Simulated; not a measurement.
## Structural relaxation of random rock-salt alloy of CaS and PbS (64 atoms)

The cell holds 64 atoms: 24 Ca, 32 S and 8 Pb. Cell: a = 11.503 Å, b = 11.503 Å, c = 11.503 Å, α = 90.0°, β = 90.0°, γ = 90.0°. It derives from CaS (rock-salt) and PbS, repeated 2×2×2. rock-salt CaS, 2 x 2 x 2 conventional cells, 8 of 32 Ca sites given to Pb at random (x = 0.250), lattice by Vegard's rule (a = 5.752 A), displaced by a Gaussian of 0.02 A; then relaxed.

| Item | Value |
| --- | --- |
| method | Kohn-Sham DFT, PBEsol, PAW (set soft_2), plane waves |
| program | unnamed code |
| settings of one run | cutoff 420 eV, 1×1×1 k-mesh, Fermi-Dirac occupations, smearing width 0.05 eV |
| cost | 4 runs, 3.9 min in all on 4 threads of AMD EPYC 7R43, shared host (the runs of this entry) |
| notes | One k-point samples the zone, so gaps and level spacings can miss the band edges. The host structure and its lattice constant were typed by rule, without a check against the phase diagram. The levels lack spin–orbit coupling, which is large for the heavy elements here. |
| energy change in the relaxation | -14.08 meV/atom |
| r.m.s. displacement | 0.076 Å |
| largest displacement | 0.204 Å |
| free energy per atom | -2586.2302 eV/atom |
| density | 3.977 g/cm³ |
| pressure | -0.8643 GPa |
| r.m.s. force component | 0.00463 eV/Å |
| spacing of highest filled and lowest empty level | 2.032 eV |
| wall time of the 4 DFT runs | 3.9 min |

Relaxation lowers the energy by 14.1 meV/atom and moves atoms by 0.076 Å r.m.s.; the r.m.s. force component goes from 0.24 to 0.0046 eV/Å, the pressure goes from -0.54 to -0.86 GPa, and the gap from 1.81 to 2.03 eV. By the final cutoffs no bond was broken or made. From the first step to the last the energy fell by 0.901 eV, and the largest move was 0.20 Å (S16).

[Hosts, paths, dates, database ids (printed as entryN), source tags and the programs' standing remarks are cut or masked in the printed files.]
